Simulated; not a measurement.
## Barriers and T(E) in Si/CoSi2

Wanted: barrier heights, local density of states and T(E) for Si/CoSi2. The semiconductor is Si diamond(111), undoped, with its far face capped by hydrogen, and the metal is CoSi2 fluorite(111) turned by 180 degrees (type B), in direct contact. After relaxation the nearest pair at the metal is Si–Si at 2.39 Å, along the normal. The common net has a side of 3.868 Å, which strains the semiconductor by +0.0 % and the metal by +2.1 %, against typed lattice constants near PBE's. The first steps treat the bulk crystals alone.

Main program and level: unnamed code; PBE DFT, plane waves, PAW files, in the first sound run; inputs show where later runs differ.

### 1. Set-up

It takes space group Fd-3m (No. 227, cubic). Conventional cell: a = 5.470 Å, b = 5.470 Å, c = 5.470 Å, α = 90.00°, β = 90.00°, γ = 90.00°. Si has 4 Si at 2.37 Å nearest.

### 2. The strained electrode, 6 atoms

The electrode is held to the junction's net and relaxed along the normal; its spacing is used for the ideal lead layers.

input.yaml

```yaml
crystal:
  lattice:
    - [3.868, 0.0, 0.0]
    - [-1.934, 3.3497862618, 0.0]
    - [0.0, 0.0, 9.474102032]
  atoms:
    - { symbol: Si, position: [0.0, 0.0, 0.0] }
    - { symbol: Si, position: [0.0, 0.0, 0.25] }
    - { symbol: Si, position: [0.3333333333, 0.6666666667, 0.3333333333] }
    - { symbol: Si, position: [0.3333333333, 0.6666666667, 0.5833333333] }
    - { symbol: Si, position: [0.6666666667, 0.3333333333, 0.6666666667] }
    - { symbol: Si, position: [0.6666666667, 0.3333333333, 0.9166666667] }
kpoints:
  mp_grid: { grid: [12, 12, 3] }
scf:
  occupations: { method: fermi_dirac, width: 0.1 }
  max_iter: 150
hamiltonian:
  xc: pbe
relax:
  f_tol: 0.01
  max_steps: 40
  cell: { fix: [a, b, angles] }
```

Launch:

```console
$ dft run input.yaml --threads 8 --pin off --max-ram 24576MiB --backend cpu --events-out ev --progress --plain --runs-dir out
```

Numbers of over 12 decimals in the logs are rounded to 6 here.

Output:

```text
Engine: dft, aarch64-unknown-linux-gnu
Pseudopotentials: kind: paw
Pseudopotential: Si, paw, valence charge 4, recommended cutoff 420 eV (normal), Si.paw
Functional definition: PBE
  parameter kappa = 0.804
  parameter beta = 0.066725
  exchange = pbe_x(kappa = kappa, mu = beta*pi^2/3)
  correlation = pbe_c(beta = beta)
Crystal: 6 atoms, lattice volume = 122.756 Å³
Basis set: ecut = 420 eV, 2431 PW (Γ), exchange–correlation on 54×54×128 points (8 copies of the dense FFT grid, shifted against one another)
Bands: 18, of which v1, the nominal top of the filled ones, is band 12 counted from 1 (11 counted from 0)
Symmetry: 36 space group operations
Space group: R-3m (ITA 166), of the structure as read, at distance tolerance 5.0e-5 Å
k-points: 50 of 432
Non-local potential: Si, projectors of the file, l = 0: 2, l = 1: 2, l = 2: 2
PAW form: soft (Blöchl's): semilocal exchange-correlation on the pseudo side does not see the compensation charge
PAW one-centre angular grid: Si, 110 points (default); XC on 64 Gauss nodes
Initial density: superposition of atomic densities (neutral atoms: chi_scale 0, normalization atom), corrected by the library's trained network
Initial wavefunctions: pseudopotential atomic-orbital guess
Functional: x = pbe(κ = 0.804, μ = 0.219515), c = pbe(β = 0.066725)
SCF iter   1: F=—  HF=-3814.860064 eV  |F-HF|=—  |Δ(HF+E_count)|=         —  Δρ=1.29e-3  dr2=1.36e-3  ethr=1.77e-3  ⟨swp⟩=6.6  Hψ=5602  notcnv=0
preconditioner: auto → Resta (q_TF=auto, 2.079 Å⁻¹)  ε∞=5.4  [insulator: Δε(μ)=0.737 eV  Ē_g=7.830 eV  σ=0.100 eV  W_gap=0.95  n_scr=24 (ndim 8)  ℏωp=16.4 eV  f_vac=0.000  D(μ)=0.04/eV (n_scr^D=0)  ε∞_Penn≈5.4]
SCF iter   2: F=—  HF=-3814.861012 eV  |F-HF|=—  |Δ(HF+E_count)|=   9.48e-4  Δρ=6.96e-4  dr2=4.14e-4  ethr=5.68e-6  ⟨swp⟩=2.3  Hψ=1814  notcnv=0
SCF iter   3: F=—  HF=-3814.861168 eV  |F-HF|=—  |Δ(HF+E_count)|=   1.56e-4  Δρ=8.37e-5  dr2=1.12e-5  ethr=1.73e-6  ⟨swp⟩=2.0  Hψ=1500  notcnv=0
SCF iter   4: F=—  HF=-3814.861179 eV  |F-HF|=—  |Δ(HF+E_count)|=   1.05e-5  Δρ=2.15e-5  dr2=9.43e-7  ethr=4.66e-8  ⟨swp⟩=2.0  Hψ=1500  notcnv=0
iter 5 did not close the SCF: its close was put off for the readings that it lacked (scf_convergence_deferred on its scf_iter line)
SCF iter   5: F=-3814.861179 eV  HF=-3814.861179 eV  |F-HF|=2.62e-8  |Δ(HF+E_count)|=   9.27e-7  Δρ=4.84e-6  dr2=1.59e-8  ethr=3.93e-9  ⟨swp⟩=2.0  Hψ=1496  notcnv=0
SCF iter   6: F=-3814.861179 eV  HF=-3814.861179 eV  |F-HF|=8.64e-11  |Δ(HF+E_count)|=   3.07e-8  Δρ=1.61e-6  dr2=2.12e-9  ethr=6.62e-11  ⟨swp⟩=2.1  Hψ=3021  notcnv=0
SCF 1 converged in 6 iterations: F = -3814.861179 eV  dr2 = 2.12e-9
  greatest PAW one-centre occupation: 0.633 electrons in one spin orbital (limit 2), on the Si atom at site 5 (counted from 0), in its partial waves of l = 0
relax step   1: F+E_penalty+E_count = -3814.86117947 eV  Δ(F+E_penalty+E_count) = +0.000e0 eV  max|allowed force component| = 7.205e-4 eV/Å  Δτ_max = 0.0000 Å  P = +0.003 GPa  Ω = 122.756 Å³  fix = [a, b, alpha, beta, gamma]  reactions: a +0.005, b +0.005 GPa  (6 SCF iters, dr2 threshold 1.00e-7 eV, accepted)
Initial density: handed on by an earlier stage of this run
Initial wavefunctions: pseudopotential atomic-orbital guess (no wavefunctions were taken with the density)
iter 1 solved again at ethr=5.58e-8 eV; its pass at ethr=3.10e-3 eV (dr2=1.34e-5 eV) is discarded
SCF iter   1: F=—  HF=-3814.861178 eV  |F-HF|=—  |Δ(HF+E_count)|=         —  Δρ=1.44e-6  dr2=1.24e-9  ethr=5.58e-8  ⟨swp⟩=3.2  Hψ=8277  notcnv=0
eigensolver tolerance schedule: the retry pair's looser diagonalisation over-reported the residual by 10795.03 of it (diagonalisation noise at 0.24 of the residual, at the tolerance the schedule requests for it); recorded, not acted on — ethr = c·dr2/N_el stays at c = 1.0e-1
preconditioner: auto → Resta (q_TF=auto, 2.079 Å⁻¹)  ε∞=5.4  [insulator: Δε(μ)=0.739 eV  Ē_g=7.831 eV  σ=0.100 eV  W_gap=0.95  n_scr=24 (ndim 8)  ℏωp=16.4 eV  f_vac=0.000  D(μ)=0.04/eV (n_scr^D=0)  ε∞_Penn≈5.4]
SCF iter   2: F=—  HF=-3814.861179 eV  |F-HF|=—  |Δ(HF+E_count)|=   1.73e-6  Δρ=1.12e-6  dr2=1.09e-9  ethr=5.17e-12  ⟨swp⟩=3.2  Hψ=2074  notcnv=0
SCF iter   3: F=—  HF=-3814.861179 eV  |F-HF|=—  |Δ(HF+E_count)|=  1.06e-10  Δρ=4.08e-7  dr2=1.47e-10  ethr=4.54e-12  ⟨swp⟩=2.0  Hψ=1247  notcnv=0
SCF iter   4: F=-3814.861179 eV  HF=-3814.861179 eV  |F-HF|=1.36e-12  |Δ(HF+E_count)|=  3.59e-11  Δρ=1.71e-8  dr2=1.73e-13  ethr=1.00e-12  ⟨swp⟩=4.0  Hψ=2907  notcnv=0
SCF 2 converged in 4 iterations: F = -3814.861179 eV  dr2 = 1.73e-13
relax step   2: F+E_penalty+E_count = -3814.86117947 eV  Δ(F+E_penalty+E_count) = -2.924e-10 eV  max|allowed force component| = 7.204e-4 eV/Å  Δτ_max = 0.0000 Å  P = +0.003 GPa  Ω = 122.756 Å³  fix = [a, b, alpha, beta, gamma]  reactions: a +0.005, b +0.005 GPa  stress off target by 1.20e-3 GPa on what of the cell is left free  SCF on the basis re-selected at this cell (its energy is not comparable with the rows above)  (4 SCF iters)
basis re-selected at this cell: Δ(F+E_penalty+E_count) = -2.924e-10 eV, ΔP = +0.000 GPa vs the last step (what re-selecting the basis moved, of the pressure what is left beyond the Pulay correction that the steps carried, after the strain that the cell walked since its last selection, with what the two solves' SCF thresholds leave and, on support functions, any second-order correction that the steps lacked; it is no  [...]
SCF converged after 4 iterations
Free energy (F): -3814.861179 eV
Harris-Foulkes:  -3814.861179 eV  (|F-HF|=1.36e-12)
Internal energy: -3814.858964 eV  (E = F + TS)
E sigma→0 (E₀):  -3814.860071 eV
Entropy (-TS):   -0.002216 eV (-0.369 meV/atom)
Fermi energy:    6.322458 eV
--- Per-component energies (eV) ---
  E_band       = 24.043848
  E_kinetic    = 240.400167
  E_local      = -168.417913  (includes V_loc(G=0)·N_el)
  E_nonlocal   = 155.251767
  E_hartree    = 45.515315
  E_xc         = -330.364243
  E_vxc        = -279.456073  (∫ρ·V_xc dr)
  E_paw        = -3076.584018  (= ΣΔE_a)
  E_vpaw       = -14.764767  (= ΣTr[D̂ρ^β])
  E_aug_tail   = 0.000038  (compensation charges beyond the density's cutoff)
  E_ewald      = -680.660077
  E_smearing   = -0.002216  (= −TS)
  E_closure    = 0.000000  (closes the sum)
  Σ components = -3814.861179   (vs F -3814.861179, Δ=0.00e0)
--- Forces (eV/Å), atoms counted from 1 ---
  atom   1  Si    -0.00000000     0.00000000    -0.00072036
  atom   2  Si     0.00000000    -0.00000000     0.00072036
  atom   3  Si     0.00000000     0.00000000    -0.00072036
  atom   4  Si     0.00000000    -0.00000000     0.00072036
  atom   5  Si    -0.00000000     0.00000000    -0.00072036
  atom   6  Si    -0.00000000    -0.00000000     0.00072036
  max |Σ_I F_I| component: 3.70e-17 eV/Å
--- Stress (GPa, compression-positive) ---
        0.004993      -0.000000       0.000000
        0.000000       0.004993       0.000000
        0.000000      -0.000000      -0.001198
  P = ⅓ Tr σ = 0.0029 GPa (0.029 kbar)
--- Relaxed structure (1 steps of the walk, 1 accepted, 1 SCFs on fresh bases) ---
  F+E_penalty+E_count = -3814.86117947 eV   max|allowed force component| = 7.204e-4 eV/Å   (the final SCF, on the basis selected at the relaxed cell)
  cell:  # Å, volume = 122.7557 Å³
    - [3.868000, 0.0, 0.0]
    - [-1.934000, 3.349786, 0.0]
    - [0.0, 0.0, 9.474102032]
  atoms:
    - { symbol: Si, position: [0.0, 0.0, 0.0] }
    - { symbol: Si, position: [0.0, 0.0, 0.250000] }
    - { symbol: Si, position: [0.333333, 0.666667, 0.333333] }
    - { symbol: Si, position: [0.333333, 0.666667, 0.583333] }
    - { symbol: Si, position: [0.666667, 0.333333, 0.666667] }
    - { symbol: Si, position: [0.666667, 0.333333, 0.916667] }
```

Run time: 1.6 s. Hardware: 8 threads of Arm Neoverse V2, shared host; peak memory 0.52 GiB; 11 s of CPU time.

Little changed from the start: no atom moved by 0.005 Å and no cell edge by 0.1 %.

Numbers from this step:

| Item | Value |
| --- | --- |
| free energy | -3814.8612 eV |
| Fermi energy | 6.322 eV |
| pressure | 0.002930 GPa |

### 3. The strained electrode, 9 atoms

System of this step: CoSi2. Symmetry: R-3m, No. 166, trigonal system. The conventional cell has a = 3.868 Å, b = 3.868 Å, c = 9.150 Å, α = 90.00°, β = 90.00°, γ = 120.00°. Si has 4 Co at 2.29 to 2.36 Å nearest. Nearest to Co lie 8 Si at 2.29 to 2.36 Å. Farther neighbours are not listed.

The electrode is held to the junction's net and relaxed along the normal; its spacing is used for the ideal lead layers.

input.yaml, the sections that differ from step 2:

```yaml
crystal:
  lattice:
    - [3.868, 0.0, 0.0]
    - [-1.934, 3.3497862618, 0.0]
    - [0.0, 0.0, 9.150208531]
  atoms:
    - { symbol: Si, position: [0.0, 0.0, 0.0] }
    - { symbol: Co, position: [0.6666666667, 0.3333333333, 0.0833333333] }
    - { symbol: Si, position: [0.3333333333, 0.6666666667, 0.1666666667] }
    - { symbol: Si, position: [0.6666666667, 0.3333333333, 0.3333333333] }
    - { symbol: Co, position: [0.3333333333, 0.6666666667, 0.4166666667] }
    - { symbol: Si, position: [0.0, 0.0, 0.5] }
    - { symbol: Si, position: [0.3333333333, 0.6666666667, 0.6666666667] }
    - { symbol: Co, position: [0.0, 0.0, 0.75] }
    - { symbol: Si, position: [0.6666666667, 0.3333333333, 0.8333333333] }
# kpoints, scf, hamiltonian, relax: as in step 2
```

Output:

```text
[...]
Crystal: 9 atoms, lattice volume = 118.559 Å³
Basis set: ecut = 420 eV, 2311 PW (Γ), exchange–correlation on 54×54×128 points (8 copies of the dense FFT grid, shifted against one another)
Bands: 47, of which v1, the nominal top of the filled ones, is band 38 counted from 1 (37 counted from 0)
Symmetry: 36 space group operations
[...]
k-points: 50 of 432
[...]
SCF iter   1: F=—  HF=-19197.470498 eV  |F-HF|=—  |Δ(HF+E_count)|=         —  Δρ=3.88e-3  dr2=1.90e-2  ethr=1.77e-3  ⟨swp⟩=7.5  Hψ=9966  notcnv=0  defer=7
[...]
SCF iter   8: F=-19197.470920 eV  HF=-19197.470920 eV  |F-HF|=2.99e-8  |Δ(HF+E_count)|=   2.03e-7  Δρ=6.69e-6  dr2=3.59e-8  ethr=1.33e-10  ⟨swp⟩=4.1  Hψ=7735  notcnv=0
SCF 1 converged in 8 iterations: F = -19197.470920 eV  dr2 = 3.59e-8
[...]
relax step   1: F+E_penalty+E_count = -19197.47092033 eV  Δ(F+E_penalty+E_count) = +0.000e0 eV  max|allowed force component| = 3.443e-1 eV/Å  Δτ_max = 0.0000 Å  P = -4.131 GPa  Ω = 118.559 Å³  fix = [a, b, alpha, beta, gamma]  reactions: a -7.587, b -7.587 GPa  (8 SCF iters, dr2 threshold 1.00e-7 eV, accepted)
Crystal: 9 atoms, lattice volume = 118.623 Å³
[...]
SCF iter   6: F=-19197.490106 eV  HF=-19197.490106 eV  |F-HF|=9.97e-10  |Δ(HF+E_count)|=   1.99e-9  Δρ=1.77e-6  dr2=4.23e-9  ethr=4.37e-11  ⟨swp⟩=1.5  Hψ=7055  notcnv=0
SCF 2 converged in 6 iterations: F = -19197.490106 eV  dr2 = 4.23e-9
relax step   2: F+E_penalty+E_count = -19197.49010638 eV  Δ(F+E_penalty+E_count) = -1.919e-2 eV  max|allowed force component| = 2.098e-1 eV/Å  Δτ_max = 0.0110 Å  P = -4.322 GPa  Ω = 118.623 Å³  energy of the carried Pulay correction = -2.711e-5 eV  fix = [a, b, alpha, beta, gamma]  reactions: a -7.272, b -7.272 GPa  (6 SCF iters, dr2 threshold 9.00e-7 eV, accepted)
Crystal: 9 atoms, lattice volume = 118.564 Å³
[...]
SCF iter   6: F=-19197.501669 eV  HF=-19197.501669 eV  |F-HF|=5.42e-10  |Δ(HF+E_count)|=   3.47e-9  Δρ=2.41e-6  dr2=6.82e-9  ethr=6.41e-11  ⟨swp⟩=1.9  Hψ=6971  notcnv=0
SCF 3 converged in 6 iterations: F = -19197.501669 eV  dr2 = 6.82e-9
relax step   3: F+E_penalty+E_count = -19197.50166889 eV  Δ(F+E_penalty+E_count) = -1.156e-2 eV  max|allowed force component| = 4.024e-3 eV/Å  Δτ_max = 0.0186 Å  P = -4.326 GPa  Ω = 118.564 Å³  energy of the carried Pulay correction = -2.219e-6 eV  fix = [a, b, alpha, beta, gamma]  reactions: a -6.617, b -6.617 GPa  (6 SCF iters, dr2 threshold 9.00e-7 eV, accepted)
[...]
relax step   4: F+E_penalty+E_count = -19197.50170314 eV  Δ(F+E_penalty+E_count) = -3.425e-5 eV  max|allowed force component| = 3.710e-4 eV/Å  Δτ_max = 0.0002 Å  P = -4.420 GPa  Ω = 118.633 Å³  energy of the carried Pulay correction = -3.125e-5 eV  fix = [a, b, alpha, beta, gamma]  reactions: a -6.654, b -6.654 GPa  (6 SCF iters, dr2 threshold 1.65e-7 eV, accepted)
[...]
relax step   5: F+E_penalty+E_count = -19197.50173778 eV  Δ(F+E_penalty+E_count) = -3.464e-5 eV  max|allowed force component| = 3.696e-4 eV/Å  Δτ_max = 0.0000 Å  P = -4.420 GPa  Ω = 118.633 Å³  fix = [a, b, alpha, beta, gamma]  reactions: a -6.655, b -6.655 GPa  stress off target by 5.11e-2 GPa on what of the cell is left free  SCF on the basis re-selected at this cell (its energy is not comparable with the rows above)  (8 SCF iters)
[...]
relax step   6: F+E_penalty+E_count = -19197.50173221 eV  Δ(F+E_penalty+E_count) = +5.572e-6 eV  max|allowed force component| = 1.299e-4 eV/Å  Δτ_max = 0.0001 Å  P = -4.446 GPa  Ω = 118.652 Å³  energy of the carried Pulay correction = -8.356e-6 eV  fix = [a, b, alpha, beta, gamma]  reactions: a -6.668, b -6.668 GPa  (6 SCF iters, dr2 threshold 6.53e-9 eV, accepted)
[...]
SCF iter   8: F=-19197.501742 eV  HF=-19197.501742 eV  |F-HF|=0.00e0  |Δ(HF+E_count)|=    0.00e0  Δρ=8.26e-9  dr2=2.95e-14  ethr=1.00e-12  ⟨swp⟩=1.0  Hψ=4900  notcnv=0
SCF 7 converged in 8 iterations: F = -19197.501742 eV  dr2 = 2.95e-14
relax step   7: F+E_penalty+E_count = -19197.50174206 eV  Δ(F+E_penalty+E_count) = -9.850e-6 eV  max|allowed force component| = 1.303e-4 eV/Å  Δτ_max = 0.0000 Å  P = -4.446 GPa  Ω = 118.652 Å³  fix = [a, b, alpha, beta, gamma]  reactions: a -6.668, b -6.668 GPa  stress off target by 2.48e-3 GPa on what of the cell is left free  SCF on the basis re-selected at this cell (its energy is not comparable with the rows above)  (8 SCF iters)
[...]
SCF converged after 8 iterations
Free energy (F): -19197.501742 eV
[...]
Internal energy: -19197.399586 eV  (E = F + TS)
E sigma→0 (E₀):  -19197.450664 eV
Entropy (-TS):   -0.102156 eV (-11.351 meV/atom)
Fermi energy:    12.410758 eV
[...]
--- Forces (eV/Å), atoms counted from 1 ---
  atom   1  Si    -0.00000000     0.00000000     0.00013028
  atom   2  Co     0.00000000    -0.00000000    -0.00000000
  atom   3  Si    -0.00000000    -0.00000000    -0.00013028
  atom   4  Si     0.00000000     0.00000000     0.00013028
  atom   5  Co    -0.00000000    -0.00000000     0.00000000
  atom   6  Si    -0.00000000    -0.00000000    -0.00013028
  atom   7  Si     0.00000000     0.00000000     0.00013028
  atom   8  Co     0.00000000     0.00000000     0.00000000
  atom   9  Si     0.00000000    -0.00000000    -0.00013028
  max |Σ_I F_I| component: 4.93e-17 eV/Å
--- Stress (GPa, compression-positive) ---
       -6.668028      -0.000000      -0.000000
        0.000000      -6.668028      -0.000000
       -0.000000       0.000000      -0.002480
  P = ⅓ Tr σ = -4.4462 GPa (-44.462 kbar)
--- Relaxed structure (5 steps of the walk, 5 accepted, 2 SCFs on fresh bases) ---
[...]
cell:  # Å, volume = 118.6521 Å³
    - [3.868000, 0, 0]
    - [-1.934000, 3.349786, 0]
    - [0, 0, 9.157397]
  atoms:
    - { symbol: Si, position: [5.615654941234103e-19, 0, 0.00320728] }
    - { symbol: Co, position: [0.666667, 0.333333, 0.083333] }
    - { symbol: Si, position: [0.333333, 0.666667, 0.163459] }
    - { symbol: Si, position: [0.666667, 0.333333, 0.336541] }
    - { symbol: Co, position: [0.333333, 0.666667, 0.416667] }
    - { symbol: Si, position: [-5.615654941234104e-19, 0, 0.496793] }
    - { symbol: Si, position: [0.333333, 0.666667, 0.669874] }
    - { symbol: Co, position: [0, 0, 0.75] }
    - { symbol: Si, position: [0.666667, 0.333333, 0.830126] }
```

The job ended after 14 s (8 threads; peak memory 0.73 GiB; 1.7 min of CPU time).

This run has no spin polarisation, although Co can carry a moment.

Relaxation path:

| step | energy less that of the first step (eV) | largest force component (eV/Å) | pressure (GPa) | volume (Å³) |
| --- | --- | --- | --- | --- |
| 1 | 0.0000 | 0.3443 | -4.13 | 118.56 |
| 2 | -0.0192 | 0.2098 | -4.32 | 118.62 |
| 3 | -0.0307 | 0.0040 | -4.33 | 118.56 |
| 4 | -0.0308 | 0.0004 | -4.42 | 118.63 |
| 5* | -0.0308 | 0.0004 | -4.42 | 118.63 |
| 6 | -0.0308 | 0.0001 | -4.45 | 118.65 |
| 7* | -0.0308 | 0.0001 | -4.45 | 118.65 |

Relaxation steps marked * repeat the geometry before them on a plane-wave basis chosen anew for their cell, so energy and pressure can jump there.

Forces are held to the 36 operations that the run works with; a distortion that breaks them can't arise in this run.

| conventional cell, symmetrised | before | after | change |
| --- | --- | --- | --- |
| a (Å) | 3.868 | 3.868 | -0.0 % |
| b (Å) | 3.868 | 3.868 | -0.0 % |
| c (Å) | 9.150 | 9.157 | +0.1 % |
| volume (Å³/atom) | 13.17 | 13.18 | +0.1 % |

The atoms that moved most (Å, as changes of fractional coordinates times the final cell):

| atom | dx | dy | dz | length |
| --- | --- | --- | --- | --- |
| Si4 | 0.000 | 0.000 | 0.029 | 0.029 |
| Si3 | 0.000 | 0.000 | -0.029 | 0.029 |
| Si1 | 0.000 | 0.000 | 0.029 | 0.029 |
| Si6 | 0.000 | 0.000 | -0.029 | 0.029 |
| Si7 | 0.000 | 0.000 | 0.029 | 0.029 |
| Si9 | 0.000 | 0.000 | -0.029 | 0.029 |

Numbers from this step:

| Property | Result |
| --- | --- |
| free energy | -19197.5017 eV |
| Fermi energy | 12.41 eV |
| pressure | -4.446 GPa |

The relaxation ends with a largest force component of 1.3e-4 eV/Å.

(Continued in part 2 of 5.)

[Logs are printed without paths, hosts, clocks, repeated set-up lines and the standing remarks that a program may print on its own settings, such as how far it seeks lower states.]

[Hosts, paths, dates, database ids (printed as entryN), source tags and the programs' standing remarks are cut or masked in the printed files.]
